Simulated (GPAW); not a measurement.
# Local fields in the sheet polarisability of SrCl2 (2H monolayer)

Aim: the sheet polarisability of SrCl2 (2H monolayer), with and without local fields.

Main program and level: GPAW 26.7.0; LDA and many-body steps on it, plane waves.

### Step 1. Set-up

The cell holds 3 atoms: 1 Sr and 2 Cl. Its edges and angles: a = 4.067 Å, b = 4.067 Å, c = 14.700 Å, α = 90.0°, β = 90.0°, γ = 120.0°. Vacuum lies along c.

Structure file:

```xyz
3
Lattice="4.0673 0.0000 0.0000 -2.0337 3.5224 0.0000 0.0000 0.0000 14.7000" Properties=species:S:1:pos:R:3
Sr    0.0000    2.3483    7.3500
Cl    2.0337    1.1741    8.9822
Cl    2.0337    1.1741    5.7178
```

The structure was relaxed with LDA. The runs that relaxed it are not among those shown.

### Step 2. Empty states on the mesh, 15×15×1 mesh, 280 bands

This step: GPAW 26.7.0; DFT, LDA, plane waves, PAW.

The sums over transitions need many empty states on a uniform mesh; this step solves for them.

run.py

```python
import json
import numpy as np
from gpaw.mpi import world
from gpaw import GPAW

calc = GPAW('gs.gpw').fixed_density(kpts={'size': (15, 15, 1), 'gamma': True},
    nbands=326,
    convergence={'bands': 280},
    txt='nscf.txt')
calc.write('full.gpw', mode='all')
res = {}
kpts = calc.get_ibz_k_points()
res['kpts'] = kpts
res['eigenvalues'] = [calc.get_eigenvalues(kpt=k) for k in range(len(kpts))]
res['n_electrons'] = calc.get_number_of_electrons()

if world.rank == 0:
    with open('result.json', 'w') as f:
        json.dump(res, f, default=lambda x: x.tolist())
```

Launch:

```console
mpirun -n 4 gpaw python run.py
```

Numbers of over 12 decimals in the logs are rounded to 6 here.

The log of the run:

```text
Diagonalizing LCAO Hamiltonian
Converting LCAO to pw mode
convergence criteria:
- Maximum integral of absolute [eigenst]ate change: 4e-08 eV^2 / valence electron
maximum number of iterations: 100

SCF iterations
|iter     |     time |      energy | eigst |  dens |
|iter:   1|  |             | +4.53 |       |
|iter:   2|  |             | +3.35 |       |
|iter:   3|  |             | +2.22 |       |
[...]
|iter:  15|  |             | -7.06 |       |
|iter:  16|  |             | -7.31 |       |
|iter:  17|  |             | -7.63c|       |
SCF steps: 17
  __  _  _
 | _ |_)|_||  |
 |__||  | ||/\| - 26.7.0

Input parameters:
  mode=PW(ecut=450.000000),
  convergence={'bands': 280},
  gpts=array([20, 20, 72]),
  kpts=MonkhorstPack(size=(15, 15, 1), gamma=True),
  maxiter=100,
  nbands=326,
  occupations=Occupations(name='fermi-dirac', width=0.001, fixmagmom=False),
  parallel={},
  xc=XC(name='LDA')
# Writing to full.gpw (mode='all')
  [... matrices ...]

timing:  # [seconds]
  Total: 0.178  # ━━━━━━━━━━━━━━━━━━━━━━━━━━━━━━━━━━━━━━━━━━━━━━━━━━━━━━━━━━━
```

The job ended after 6.5 min (4 MPI ranks of Arm Neoverse V2, shared host; peak memory 1.7 GiB).

This step gave:

```yaml
gap: 4.798 eV
k_of_the_valence_top: 0.2667, -0.1333, 0
k_of_the_conduction_bottom: 0.4667, 0, 0
least_direct_gap: 4.845 eV
k_points_computed: 27
lowest_point_of_the_top_converged_band_above_the_valence_top: 69.6214 eV
```

On this mesh the gap is 4.798 eV.

### Step 3. RPA response

The response function is computed on a frequency grid, with local fields up to the given cutoff.

This step: linear response, RPA, on LDA, plane waves, PAW.

run.py

```python
import json
import numpy as np
from gpaw.mpi import world
from gpaw.response.df import DielectricFunction

df = DielectricFunction('full.gpw',
    ecut=50,
    nbands=280,
    eta=0.2,
    frequencies={'type': 'nonlinear', 'domega0': 0.05, 'omega2': 10.0},
    intraband=False,
    truncation='2D',
    txt='df.txt')
res = {'optical': {}, 'eels': []}
for d in 'x':
    y0, y = df.get_polarizability(direction=d, xc='RPA', filename=None)
    res['optical'][d] = [y0.real, y0.imag, y.real, y.imag]
res['w'] = df.get_frequencies()
for q_c in [[0.0666666667, 0, 0], [0.2, 0, 0], [0.4666666667, 0, 0], [0.8, 0, 0], [1.2, 0, 0]]:
    res['eels'].append(df.get_eels_spectrum(q_c=q_c, xc='RPA', filename=None))

if world.rank == 0:
    with open('result.json', 'w') as f:
        json.dump(res, f, default=lambda x: x.tolist())
```

Launch:

```console
mpirun -n 4 gpaw python run.py
```

The log of the run:

```text
Using integrator: PointIntegrator
NonLinearFrequencyDescriptor(from 0.000 to 104.177 eV, 393 points)
Nonperiodic BCs:  [False False  True]
Using integrator: PointIntegrator
NonLinearFrequencyDescriptor(from 0.000 to 104.177 eV, 393 points)
Nonperiodic BCs:  [False False  True]

Calculating chi0 body with:
    Ground state adapter containing:
    Number of spins: 1
    Number of kpoints: 225
    Number of irreducible kpoints: 27
    Number of completely occupied states: 12
    Number of partially occupied states: 12
    Occupied states memory: 5.2734375 M / cpu

    Linear response parametrization:
    q_c: [0.0, 0.0, 0.0]
    Number of frequency points: 393
    Planewave cutoff: 50.0
    Number of bands: 280
    Number of planewaves: 179
    Broadening (eta): 0.2
    comm.size: 4
    kncomm.size: 4
    blockcomm.size: 1

    Memory estimate of potentially large arrays:
        chi0_wGG: 192.140396 M / cpu
Integrating chi0 body.

Symmetries of q_c:
    Direct symmetries (Uq -> q): 12
    Indirect symmetries (TUq -> q): 12
In total 24 allowed symmetries.

  [... matrices ...]
27 groups of equivalent kpoints. 88.0% reduction.

Integral kind: spectral function

Calculating chi0 optical extensions with:
    Ground state adapter containing:
    Number of spins: 1
    Number of kpoints: 225
    Number of irreducible kpoints: 27
    Number of completely occupied states: 12
    Number of partially occupied states: 12
    Occupied states memory: 5.2734375 M / cpu

    Linear response parametrization:
    Number of frequency points: 393
    Planewave cutoff: 50.0
    Number of bands: 280
    Number of planewaves: 179
    Broadening (eta): 0.2
Integrating chi0 head and wings.

Symmetries of q_c:
    Direct symmetries (Uq -> q): 12
    Indirect symmetries (TUq -> q): 12
In total 24 allowed symmetries.

  [... matrices ...]
27 groups of equivalent kpoints. 88.0% reduction.

Integral kind: spectral function wings

Calculating chi0 body with:
    Ground state adapter containing:
    Number of spins: 1
    Number of kpoints: 225
    Number of irreducible kpoints: 27
    Number of completely occupied states: 12
    Number of partially occupied states: 12
    Occupied states memory: 5.2734375 M / cpu

    Linear response parametrization:
    q_c: [0.0666666667, 0.0, 0.0]
    Number of frequency points: 393
    Planewave cutoff: 50.0
    Number of bands: 280
    Number of planewaves: 176
    Broadening (eta): 0.2
    comm.size: 4
    kncomm.size: 4
    blockcomm.size: 1

    Memory estimate of potentially large arrays:
        chi0_wGG: 185.75390625 M / cpu
Integrating chi0 body.

Symmetries of q_c:
    Direct symmetries (Uq -> q): 4
    Indirect symmetries (TUq -> q): 0
In total 4 allowed symmetries.

  [... matrices ...]
120 groups of equivalent kpoints. 46.666667% reduction.

Integral kind: spectral function

[... 4 further calls ...]
```

The job ended after 3.4 min (4 MPI ranks; peak memory 3.1 GiB).

Numbers from this step:

| Quantity | Value |
| --- | --- |
| static polarisability of the sheet (Å) | 0.8446 |
| the same without local fields | 1.115 |

The static value is 0.84.

The Im polarisability of the sheet has structure finer than the step of the table below, so its rows give means over 2 eV, whole bins alone (the curve runs from 0 to 39.8 eV). Peaks (eV: height): xx, no local fields 8.2: 2.71, 23.0: 0.760; xx, local fields 8.2: 1.93.

RPA, broadening 0.2 eV. The Im polarisability of the sheet by photon energy; means over each step:

```
photon energy (eV)  xx, no local fields (Å)  xx, local fields (Å)
                 2                   0.0145                0.0100
                 4                   0.0664                0.0440
                 6                    0.992                 0.644
                 8                     2.14                  1.53
                10                     1.40                  1.12
                12                    0.979                 0.658
                14                    0.844                 0.549
                16                    0.503                 0.414
                18                    0.411                 0.373
                20                    0.453                 0.461
                22                    0.566                 0.346
                24                    0.413                 0.368
                26                    0.148                 0.303
                28                   0.0961                 0.227
                30                   0.0588                 0.183
                32                   0.0378                 0.122
                34                   0.0350                0.0817
                36                   0.0292                0.0887
                38                   0.0209                0.0657
```

### Step 4. RPA response, local-field cutoff (15×15×1 mesh, 280 bands, screening to 15 eV, broadening 0.2 eV)

Edit run.py of step 3 so:

```diff
@@ -6,3 +6,3 @@
 df = DielectricFunction('full.gpw',
-    ecut=50,
+    ecut=15,
     nbands=280,
@@ -18,3 +18,3 @@
 res['w'] = df.get_frequencies()
-for q_c in [[0.0666666667, 0, 0], [0.2, 0, 0], [0.4666666667, 0, 0], [0.8, 0, 0], [1.2, 0, 0]]:
+for q_c in [[0.4666666667, 0, 0]]:
     res['eels'].append(df.get_eels_spectrum(q_c=q_c, xc='RPA', filename=None))
```

Launch:

```console
mpirun -n 4 gpaw python run.py
```

The log of the run:

```text
Using integrator: PointIntegrator
NonLinearFrequencyDescriptor(from 0.000 to 104.177 eV, 393 points)
Nonperiodic BCs:  [False False  True]
Using integrator: PointIntegrator
NonLinearFrequencyDescriptor(from 0.000 to 104.177 eV, 393 points)
Nonperiodic BCs:  [False False  True]

Calculating chi0 body with:
    Ground state adapter containing:
    Number of spins: 1
    Number of kpoints: 225
    Number of irreducible kpoints: 27
    Number of completely occupied states: 12
    Number of partially occupied states: 12
    Occupied states memory: 5.2734375 M / cpu

    Linear response parametrization:
    q_c: [0.0, 0.0, 0.0]
    Number of frequency points: 393
    Planewave cutoff: 15.0
    Number of bands: 280
    Number of planewaves: 39
    Broadening (eta): 0.2
    comm.size: 4
    kncomm.size: 4
    blockcomm.size: 1

    Memory estimate of potentially large arrays:
        chi0_wGG: 9.120987 M / cpu
Integrating chi0 body.

Symmetries of q_c:
    Direct symmetries (Uq -> q): 12
    Indirect symmetries (TUq -> q): 12
In total 24 allowed symmetries.

  [... matrices ...]
27 groups of equivalent kpoints. 88.0% reduction.

Integral kind: spectral function

Calculating chi0 optical extensions with:
    Ground state adapter containing:
    Number of spins: 1
    Number of kpoints: 225
    Number of irreducible kpoints: 27
    Number of completely occupied states: 12
    Number of partially occupied states: 12
    Occupied states memory: 5.2734375 M / cpu

    Linear response parametrization:
    Number of frequency points: 393
    Planewave cutoff: 15.0
    Number of bands: 280
    Number of planewaves: 39
    Broadening (eta): 0.2
Integrating chi0 head and wings.

Symmetries of q_c:
    Direct symmetries (Uq -> q): 12
    Indirect symmetries (TUq -> q): 12
In total 24 allowed symmetries.

  [... matrices ...]
27 groups of equivalent kpoints. 88.0% reduction.

Integral kind: spectral function wings

Calculating chi0 body with:
    Ground state adapter containing:
    Number of spins: 1
    Number of kpoints: 225
    Number of irreducible kpoints: 27
    Number of completely occupied states: 12
    Number of partially occupied states: 12
    Occupied states memory: 5.2734375 M / cpu

    Linear response parametrization:
    q_c: [0.4666666667, 0.0, 0.0]
    Number of frequency points: 393
    Planewave cutoff: 15.0
    Number of bands: 280
    Number of planewaves: 28
    Broadening (eta): 0.2
    comm.size: 4
    kncomm.size: 4
    blockcomm.size: 1

    Memory estimate of potentially large arrays:
        chi0_wGG: 4.701416015625 M / cpu
Integrating chi0 body.

Symmetries of q_c:
    Direct symmetries (Uq -> q): 4
    Indirect symmetries (TUq -> q): 0
In total 4 allowed symmetries.

  [... matrices ...]
120 groups of equivalent kpoints. 46.666667% reduction.

Integral kind: spectral function
```

It took 51 s on 4 MPI ranks; peak memory 1.7 GiB; 3.4 min of CPU time.

This step gave:

```
static polarisability of the sheet (Å) : 0.8999
the same without local fields          : 1.115
```

The static value is 0.90.

RPA, broadening 0.2 eV. The Im polarisability of the sheet by photon energy; read off at these points:

```csv
photon energy (eV),"xx, no local fields (Å)","xx, local fields (Å)"
0.0,0,0
1.0,0.00612,0.00444
2.0,0.0138,0.00993
3.0,0.0259,0.0185
4.0,0.0524,0.0366
5.0,0.183,0.121
6.0,1.04,0.749
7.0,1.37,1.03
8.0,2.55,1.79
8.2,2.71,1.95
9.0,1.99,1.54
10.0,1.42,1.18
11.0,1.08,0.887
12.0,1.09,0.837
13.0,0.921,0.635
14.0,0.886,0.653
15.0,0.647,0.660
16.0,0.446,0.509
17.0,0.501,0.488
18.0,0.383,0.555
19.0,0.386,0.647
19.6,0.640,0.782
20.0,0.514,0.694
21.0,0.290,0.432
22.0,0.616,0.514
23.0,0.760,0.401
24.0,0.349,0.425
25.0,0.185,0.337
26.0,0.140,0.196
27.0,0.122,0.176
28.0,0.0961,0.154
29.0,0.0703,0.117
30.0,0.0627,0.102
31.0,0.0410,0.0788
32.0,0.0387,0.0685
33.0,0.0307,0.0518
34.0,0.0343,0.0483
35.0,0.0382,0.0558
36.0,0.0287,0.0581
37.0,0.0219,0.0417
38.0,0.0219,0.0405
39.0,0.0167,0.0305
```

### Step 5. RPA response, fewer bands (15×15×1 mesh, 17 bands, screening to 50 eV, broadening 0.2 eV)

Edit run.py of step 4 so:

```diff
@@ -6,4 +6,4 @@
 df = DielectricFunction('full.gpw',
-    ecut=15,
-    nbands=280,
+    ecut=50,
+    nbands=17,
     eta=0.2,
@@ -18,3 +18,3 @@
 res['w'] = df.get_frequencies()
-for q_c in [[0.4666666667, 0, 0]]:
+for q_c in []:
     res['eels'].append(df.get_eels_spectrum(q_c=q_c, xc='RPA', filename=None))
```

Launch:

```console
mpirun -n 4 gpaw python run.py
```

The log of the run:

```text
Using integrator: PointIntegrator
NonLinearFrequencyDescriptor(from 0.000 to 41.404 eV, 306 points)
Nonperiodic BCs:  [False False  True]
Using integrator: PointIntegrator
NonLinearFrequencyDescriptor(from 0.000 to 41.404 eV, 306 points)
Nonperiodic BCs:  [False False  True]

Calculating chi0 body with:
    Ground state adapter containing:
    Number of spins: 1
    Number of kpoints: 225
    Number of irreducible kpoints: 27
    Number of completely occupied states: 12
    Number of partially occupied states: 12
    Occupied states memory: 5.2734375 M / cpu

    Linear response parametrization:
    q_c: [0.0, 0.0, 0.0]
    Number of frequency points: 306
    Planewave cutoff: 50.0
    Number of bands: 17
    Number of planewaves: 179
    Broadening (eta): 0.2
    comm.size: 4
    kncomm.size: 4
    blockcomm.size: 1

    Memory estimate of potentially large arrays:
        chi0_wGG: 149.605499 M / cpu
Integrating chi0 body.

Symmetries of q_c:
    Direct symmetries (Uq -> q): 12
    Indirect symmetries (TUq -> q): 12
In total 24 allowed symmetries.

  [... matrices ...]
27 groups of equivalent kpoints. 88.0% reduction.

Integral kind: spectral function

Calculating chi0 optical extensions with:
    Ground state adapter containing:
    Number of spins: 1
    Number of kpoints: 225
    Number of irreducible kpoints: 27
    Number of completely occupied states: 12
    Number of partially occupied states: 12
    Occupied states memory: 5.2734375 M / cpu

    Linear response parametrization:
    Number of frequency points: 306
    Planewave cutoff: 50.0
    Number of bands: 17
    Number of planewaves: 179
    Broadening (eta): 0.2
Integrating chi0 head and wings.

Symmetries of q_c:
    Direct symmetries (Uq -> q): 12
    Indirect symmetries (TUq -> q): 12
In total 24 allowed symmetries.

  [... matrices ...]
27 groups of equivalent kpoints. 88.0% reduction.

Integral kind: spectral function wings
```

Wall time 6.5 s (4 MPI ranks); peak memory 2.1 GiB.

This step gave:

| Quantity | Value |
| --- | --- |
| static polarisability of the sheet (Å) | 0.5925 |
| the same without local fields | 0.6583 |

### Step 6. RPA response, scissors (15×15×1 mesh, 280 bands, screening to 50 eV, broadening 0.2 eV)

Edit run.py of step 5 so:

```diff
@@ -7,3 +7,3 @@
     ecut=50,
-    nbands=17,
+    nbands=280,
     eta=0.2,
@@ -12,2 +12,3 @@
     truncation='2D',
+    eshift=1.5,
     txt='df.txt')
```

Launch:

```console
mpirun -n 4 gpaw python run.py
```

The log of the run:

```text
Using integrator: PointIntegrator
NonLinearFrequencyDescriptor(from 0.000 to 104.177 eV, 393 points)
Nonperiodic BCs:  [False False  True]
Using integrator: PointIntegrator
NonLinearFrequencyDescriptor(from 0.000 to 104.177 eV, 393 points)
Nonperiodic BCs:  [False False  True]

Calculating chi0 body with:
    Ground state adapter containing:
    Number of spins: 1
    Number of kpoints: 225
    Number of irreducible kpoints: 27
    Number of completely occupied states: 12
    Number of partially occupied states: 12
    Occupied states memory: 5.2734375 M / cpu

[...]
Ground state adapter containing:
    Number of spins: 1
    Number of kpoints: 225
    Number of irreducible kpoints: 27
    Number of completely occupied states: 12
    Number of partially occupied states: 12
    Occupied states memory: 5.2734375 M / cpu

    Linear response parametrization:
    Number of frequency points: 393
    Planewave cutoff: 50.0
    Number of bands: 280
    Number of planewaves: 179
    Broadening (eta): 0.2
Integrating chi0 head and wings.

Symmetries of q_c:
    Direct symmetries (Uq -> q): 12
    Indirect symmetries (TUq -> q): 12
In total 24 allowed symmetries.

  [... matrices ...]
27 groups of equivalent kpoints. 88.0% reduction.

Integral kind: spectral function wings
```

It took 24 s on 4 MPI ranks; peak memory 3.3 GiB; 94 s of CPU time.

This step gave:

```
static polarisability of the sheet (Å) : 0.7409
the same without local fields          : 0.9612
```

The static value is 0.74.

### Step 7. RPA response, no empty band (15×15×1 mesh, 12 bands, screening to 30 eV, broadening 0.2 eV)

Edit run.py of step 6 so:

```diff
@@ -6,4 +6,4 @@
 df = DielectricFunction('full.gpw',
-    ecut=50,
-    nbands=280,
+    ecut=30,
+    nbands=12,
     eta=0.2,
@@ -12,3 +12,2 @@
     truncation='2D',
-    eshift=1.5,
     txt='df.txt')
```

Launch:

```console
mpirun -n 4 gpaw python run.py
```

The log of the run:

```text
Using integrator: PointIntegrator
NonLinearFrequencyDescriptor(from 0.000 to 32.488 eV, 278 points)
Nonperiodic BCs:  [False False  True]
Using integrator: PointIntegrator
NonLinearFrequencyDescriptor(from 0.000 to 32.488 eV, 278 points)
Nonperiodic BCs:  [False False  True]

Calculating chi0 body with:
    Ground state adapter containing:
    Number of spins: 1
    Number of kpoints: 225
    Number of irreducible kpoints: 27
    Number of completely occupied states: 12
    Number of partially occupied states: 12
    Occupied states memory: 5.2734375 M / cpu

[...]
Ground state adapter containing:
    Number of spins: 1
    Number of kpoints: 225
    Number of irreducible kpoints: 27
    Number of completely occupied states: 12
    Number of partially occupied states: 12
    Occupied states memory: 5.2734375 M / cpu

    Linear response parametrization:
    Number of frequency points: 278
    Planewave cutoff: 30.0
    Number of bands: 12
    Number of planewaves: 79
    Broadening (eta): 0.2
Integrating chi0 head and wings.

Symmetries of q_c:
    Direct symmetries (Uq -> q): 12
    Indirect symmetries (TUq -> q): 12
In total 24 allowed symmetries.

  [... matrices ...]
27 groups of equivalent kpoints. 88.0% reduction.

Integral kind: spectral function wings
```

The job ended after 3.7 s (4 MPI ranks; peak memory 0.69 GiB).

This step gave:

- static polarisability of the sheet (Å): 0
- the same without local fields: 0

The run ended normally, though the input holds a fault or crude settings.

The fault put into this input: no empty band.

### Step 8. The runs together

Times are wall times on 4 MPI ranks of Arm Neoverse V2, shared host, good to a factor of about two.

The polarisability of a sheet is α = (ε − 1) L / 4π, with L the height of the cell, and does not depend on L.

```csv
run,static polarisability (Å),without local fields,time
RPA response,0.84,1.12,3.4 min
"RPA response, local-field cutoff (15×15×1 mesh, 280 bands, screening to 15 eV, broadening 0.2 eV)",0.90,1.12,51 s
"RPA response, fewer bands (15×15×1 mesh, 17 bands, screening to 50 eV, broadening 0.2 eV)",0.59,0.66,6.5 s
"RPA response, scissors (15×15×1 mesh, 280 bands, screening to 50 eV, broadening 0.2 eV)",0.74,0.96,24 s
```

### Step 9. Summary of results

```
RPA response                                                                                      : static polarisability (Å) 0.84
RPA response, local-field cutoff (15×15×1 mesh, 280 bands, screening to 15 eV, broadening 0.2 eV) : static polarisability (Å) 0.90
RPA response, fewer bands (15×15×1 mesh, 17 bands, screening to 50 eV, broadening 0.2 eV)         : static polarisability (Å) 0.59
RPA response, scissors (15×15×1 mesh, 280 bands, screening to 50 eV, broadening 0.2 eV)           : static polarisability (Å) 0.74
```

What this shows: In the optical limit the electronic static polarisability (Å) is 0.84, against 1.12 without local fields. RPA response, local-field cutoff (15×15×1 mesh, 280 bands, screening to 15 eV, broadening 0.2 eV): static polarisability (Å) = 0.90. RPA response, fewer bands (15×15×1 mesh, 17 bands, screening to 50 eV, broadening 0.2 eV): static polarisability (Å) = 0.59. RPA response, scissors (15×15×1 mesh, 280 bands, screening to 50 eV, broadening 0.2 eV): static polarisability (Å) = 0.74. ε(0) converges slowly with a Γ-centred mesh, and this one is not shown settled. Unless a shift is named, the levels are those of the density functional, and only a kernel with a long-range part can bind an exciton.

[Paths, hosts, dates, memory and timing lines, banners, echoed tables and standing remarks are left out of the program output.]

[Logs are printed without paths, hosts, clocks, repeated set-up lines and the standing remarks that a program may print on its own settings, such as how far it seeks lower states.]

[Runs of the session that timed out or met a known fault of the program may be left out.]

[Hosts, paths, dates, database ids (printed as entryN), source tags and the programs' standing remarks are cut or masked in the printed files.]
